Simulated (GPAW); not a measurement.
**Y2NOS MXene monolayer in an electric field**

Aim: the dipole that a field along the normal induces in Y2NOS MXene monolayer.

Calculated with GPAW 26.7.0; GPAW, PAW setups; layer in a repeated cell with vacuum, relaxation of atoms and in-plane cell, in the first sound run; inputs show where later runs differ.

Most raw output is cut from this account.

### Step 1. Set-up

The cell holds 5 atoms: 1 S, 2 Y, 1 N and 1 O. Its edges and angles: a = 3.406 Å, b = 3.406 Å, c = 23.947 Å, α = 90.0°, β = 90.0°, γ = 120.0°. Vacuum lies along c.

Coordinates:

```cif
data_structure
_symmetry_space_group_name_H-M 'P 1'
_symmetry_Int_Tables_number 1
_cell_length_a 3.4063
_cell_length_b 3.4063
_cell_length_c 23.9472
_cell_angle_alpha 90.000
_cell_angle_beta 90.000
_cell_angle_gamma 120.000
_cell_volume 240.63
loop_
_atom_site_label
_atom_site_type_symbol
_atom_site_fract_x
_atom_site_fract_y
_atom_site_fract_z
_atom_site_occupancy
S1 S 0.33333 0.66667 0.37583 1
Y2 Y 0.66667 0.33333 0.45669 1
N3 N 0.00000 0.00000 0.51282 1
Y4 Y 0.33333 0.66667 0.56894 1
O5 O 0.66667 0.33333 0.62417 1
```

### Step 2. Relaxing the atoms

Forces are removed first; all later runs use this geometry.

The input, run.py:

```python
import json
import numpy as np
from ase import Atoms
from ase.filters import FrechetCellFilter
from ase.optimize import BFGS
from gpaw import GPAW, PW

slab = Atoms(
    ['S', 'Y', 'N', 'Y', 'O'],
    positions=[
        [-0.00000, 1.96661, 9.00000],
        [1.70313, 0.98330, 10.93651],
        [0.00000, 0.00000, 12.28053],
        [-0.00000, 1.96661, 13.62455],
        [1.70313, 0.98330, 14.94718]],
    cell=[[3.40626, 0.0, 0.0], [-1.70313, 2.94991, 0.0], [0.0, 0.0, 23.9472]],
    pbc=[True, True, True])

slab.calc = GPAW(mode=PW(600), xc='PBE', kpts={'size': (9, 9, 1), 'gamma': True},
                 occupations={'name': 'fermi-dirac', 'width': 0.05}, nbands='160%',
                 convergence={'density': 1e-05}, maxiter=200,
                 symmetry={'tolerance': 1e-3}, txt='slab.txt')
result = {}
# The in-plane cell is free; stress needs a cell that repeats along all three vectors
path = []
opt = BFGS(FrechetCellFilter(slab, mask=[1, 1, 0, 0, 0, 1]), maxstep=0.2)
opt.attach(lambda: path.append((slab.get_potential_energy(), slab.positions.tolist(), slab.get_forces().tolist())))
result['relaxed'] = bool(opt.run(fmax=0.02, steps=45))
result['path'] = path
result['cell'] = slab.cell.tolist()
print('in-plane lattice', slab.cell.cellpar().round(4)[[0, 1, 5]])
energy = slab.get_potential_energy()
fermi = slab.calc.get_fermi_level()
v = slab.calc.get_electrostatic_potential().mean((0, 1)) - fermi
n = slab.calc.get_pseudo_density().mean((0, 1))
L = slab.cell[2, 2]
z = np.arange(len(v)) * L / len(v)
low, high = slab.positions[:, 2].min(), slab.positions[:, 2].max()
below, above = np.interp([low - 6.8, high + 6.8], z, v)
slopes = [np.interp(x, z, np.gradient(v, z)) for x in (low - 6.8, high + 6.8)]
eps = np.array([[slab.calc.get_eigenvalues(k, s) for k in range(len(slab.calc.get_ibz_k_points()))]
                for s in range(slab.calc.get_number_of_spins())]) - fermi
top, bottom = eps[eps < 0].max(), eps[eps > 0].min()
dipole = slab.get_dipole_moment()[2]
print(f'energy {energy:.4f} eV, Fermi level {fermi:.4f} eV, dipole {dipole:.5f} e A')
print(f'potential 6.8 A off the faces, from the Fermi level: lower {below:.4f} eV, upper {above:.4f} eV')
print(f'slope of the potential there: lower {slopes[0]:.5f}, upper {slopes[1]:.5f} eV/A')
print(f'nearest levels on the mesh: {top:.4f} and {bottom:.4f} eV')
print('magnetic moment', round(slab.get_magnetic_moment(), 3))
result.update(energy=energy, fermi=fermi, dipole=dipole, below=below, above=above, slopes=slopes, edges=[top, bottom],
              z=z.tolist(), v=v.tolist(), n=n.tolist(), positions=slab.positions.tolist(),
              forces=slab.get_forces(apply_constraint=False).tolist(), moments=slab.get_magnetic_moments().tolist())
json.dump(result, open('result.json', 'w'))
```

Run with:

```console
$ OMP_NUM_THREADS=1 OPENBLAS_NUM_THREADS=1 python run.py
```

Wall time 14 min (1 thread of Arm Neoverse V1, shared host); peak memory 0.46 GiB.

Numbers from this step:

* dipole along the normal: 0.09687 e·Å
* levels nearest the Fermi level on the mesh: -0.05066, 0.1015 eV from the Fermi level

The electrostatic potential energy of an electron (without an applied field's), less the Fermi level, planar mean oscillates, so the rows of the table below give means over windows of 1 Å about each position, cut where the curve ends. Its maxima inside the range that stand out by 2 % of the span (Å: eV): 9.9: -0.115, 11.8: -5.65, 12.7: 0.339. Its minima: 9.1: -13.5, 11.0: -17.2, 12.1: -8.26, 13.9: -17.2.

Table of electrostatic potential energy of an electron (without an applied field's), less the Fermi level, planar mean by z; means over each step:

```
z (Å)  electrostatic potential energy of an electron (without an applied field's), less the Fermi level, planar mean (eV)
    0                                                                                                                6.69
    1                                                                                                                6.74
    2                                                                                                                6.81
    3                                                                                                                6.88
    4                                                                                                                6.95
    5                                                                                                                7.02
    6                                                                                                                7.08
    7                                                                                                                7.05
    8                                                                                                                4.80
    9                                                                                                               -8.39
   10                                                                                                               -2.19
   11                                                                                                               -13.7
   12                                                                                                               -6.42
   13                                                                                                               -2.50
   14                                                                                                               -14.8
   15                                                                                                               -2.84
   16                                                                                                                5.70
   17                                                                                                                6.17
   18                                                                                                                6.26
   19                                                                                                                6.33
   20                                                                                                                6.40
   21                                                                                                                6.47
   22                                                                                                                6.54
   23                                                                                                                6.61
```

The pseudo valence density, planar mean oscillates, so the rows of the table below give means over windows of 1 Å about each position, cut where the curve ends. Its maxima inside the range that stand out by 2 % of the span (Å: e/Å³): 8.7: 0.343, 9.4: 0.368, 11.1: 0.864, 12.0: 0.570, 14.0: 0.977. Its minima: 9.1: 0.307, 10.1: 0.228, 11.6: 0.538, 13.0: 0.234.

Table of pseudo valence density, planar mean by z; means over each step:

```
z (Å)  pseudo valence density, planar mean (e/Å³)
    5                                      1.1e-5
    6                                      2.4e-4
    7                                     0.00594
    8                                       0.115
    9                                       0.330
   10                                       0.288
   11                                       0.704
   12                                       0.541
   13                                       0.325
   14                                       0.869
   15                                       0.490
   16                                      0.0258
   17                                      9.9e-4
   18                                      4.3e-5
```

The relaxation lowered the energy of the cell by 1.70 eV (energies extrapolated to zero smearing; the optimiser's log prints free energies). The largest force left on a free atom is 0.0067 eV/Å.

### Step 3. The slab's potential

With the geometry fixed, the planar mean of the potential gives the vacuum level on each side.

This step: GPAW, PAW setups; slab in vacuum (GPAW 26.7.0).

The cell differs from the one that the last finished run ended in (c 23.947 → 23.604 Å).

run.py, as its differences from that of step 2:

```diff
@@ -3,4 +3,2 @@
 from ase import Atoms
-from ase.filters import FrechetCellFilter
-from ase.optimize import BFGS
 from gpaw import GPAW, PW
@@ -10,23 +8,16 @@
     positions=[
-        [-0.00000, 1.96661, 9.00000],
-        [1.70313, 0.98330, 10.93651],
-        [0.00000, 0.00000, 12.28053],
-        [-0.00000, 1.96661, 13.62455],
-        [1.70313, 0.98330, 14.94718]],
-    cell=[[3.40626, 0.0, 0.0], [-1.70313, 2.94991, 0.0], [0.0, 0.0, 23.9472]],
-    pbc=[True, True, True])
+        [0.00000, 2.01518, 9.00000],
+        [1.74519, 1.00759, 10.98418],
+        [0.00000, 0.00000, 12.13010],
+        [0.00000, 2.01518, 13.86663],
+        [1.74519, 1.00759, 14.60400]],
+    cell=[[3.49039, 0.0, 0.0], [-1.74519, 3.02277, 0.0], [0.0, 0.0, 23.604]],
+    pbc=[True, True, False])
 
-slab.calc = GPAW(mode=PW(600), xc='PBE', kpts={'size': (9, 9, 1), 'gamma': True},
+slab.calc = GPAW(mode=PW(500), xc='PBE', kpts={'size': (9, 9, 1), 'gamma': True},
                  occupations={'name': 'fermi-dirac', 'width': 0.05}, nbands='160%',
                  convergence={'density': 1e-05}, maxiter=200,
+                 poissonsolver={'dipolelayer': 'xy'},
                  symmetry={'tolerance': 1e-3}, txt='slab.txt')
 result = {}
-# The in-plane cell is free; stress needs a cell that repeats along all three vectors
-path = []
-opt = BFGS(FrechetCellFilter(slab, mask=[1, 1, 0, 0, 0, 1]), maxstep=0.2)
-opt.attach(lambda: path.append((slab.get_potential_energy(), slab.positions.tolist(), slab.get_forces().tolist())))
-result['relaxed'] = bool(opt.run(fmax=0.02, steps=45))
-result['path'] = path
-result['cell'] = slab.cell.tolist()
-print('in-plane lattice', slab.cell.cellpar().round(4)[[0, 1, 5]])
 energy = slab.get_potential_energy()
```

It took 69 s on 1 thread; peak memory 0.26 GiB.

This step gave:

* dipole along the normal: 0.06963 e·Å
* levels nearest the Fermi level on the mesh: -0.05033, 0.1012 eV from the Fermi level
* upper work function: 6.037 eV
* lower work function: 7.235 eV

The electrostatic potential energy of an electron (without an applied field's), less the Fermi level, planar mean oscillates, so the rows of the table below give means over windows of 1 Å about each position, cut where the curve ends. Its maxima inside the range that stand out by 2 % of the span (Å: eV): 0.6: 7.24, 9.8: -0.110, 11.8: -5.76, 12.7: 0.346. Its minima: 9.0: -13.4, 11.0: -17.2, 12.1: -8.30, 13.9: -17.2.

Table of electrostatic potential energy of an electron (without an applied field's), less the Fermi level, planar mean by z; means over each step:

```
z (Å)  electrostatic potential energy of an electron (without an applied field's), less the Fermi level, planar mean (eV)
    0                                                                                                                7.01
    1                                                                                                                7.24
    2                                                                                                                7.24
    3                                                                                                                7.23
    4                                                                                                                7.23
    5                                                                                                                7.23
    6                                                                                                                7.23
    7                                                                                                                7.12
    8                                                                                                                4.54
    9                                                                                                               -8.50
   10                                                                                                               -2.40
   11                                                                                                               -13.7
   12                                                                                                               -6.16
   13                                                                                                               -2.89
   14                                                                                                               -14.9
   15                                                                                                               -2.20
   16                                                                                                                5.66
   17                                                                                                                6.02
   18                                                                                                                6.03
   19                                                                                                                6.04
   20                                                                                                                6.04
   21                                                                                                                6.04
   22                                                                                                                6.04
   23                                                                                                                6.10
```

Table of pseudo valence density, planar mean by z:

```
z (Å)  pseudo valence density, planar mean (e/Å³)
  5.5                                      3.7e-5
  6.0                                      1.8e-4
  6.5                                      9.1e-4
  7.0                                     0.00435
  7.5                                      0.0221
  8.0                                       0.103
  8.5                                       0.301
  9.0                                       0.315
  9.5                                       0.342
 10.0                                       0.228
 10.5                                       0.450
 11.0                                       0.863
 11.5                                       0.567
 12.0                                       0.564
 12.5                                       0.411
 13.0                                       0.243
 13.5                                       0.583
 14.0                                       0.972
 14.5                                       0.907
 15.0                                       0.424
 15.5                                      0.0757
 16.0                                      0.0143
 16.5                                     0.00287
 17.0                                      5.9e-4
 17.5                                      1.3e-4
 18.0                                      2.8e-5
```

Force by atom:

```
atom  x (eV/Å)  y (eV/Å)  z (eV/Å)    size
  S1    0.0000    0.0000   -0.0042  0.0042
  Y2    0.0000    0.0000   -0.0309  0.0309
  N3    0.0000    0.0000    0.0054  0.0054
  Y4    0.0000    0.0000   -0.0484  0.0484
  O5    0.0000    0.0000   -0.0723  0.0723
```

The potential is flat to 5.1e-4 eV/Å where it is read, so the vacuum is wide enough.

(Part 1 of 3 ends here.)

[Logs are printed without paths, hosts, clocks, repeated set-up lines and the standing remarks that a program may print on its own settings, such as how far it seeks lower states.]

[Hosts, paths, dates, database ids (printed as entryN), source tags and the programs' standing remarks are cut or masked in the printed files.]
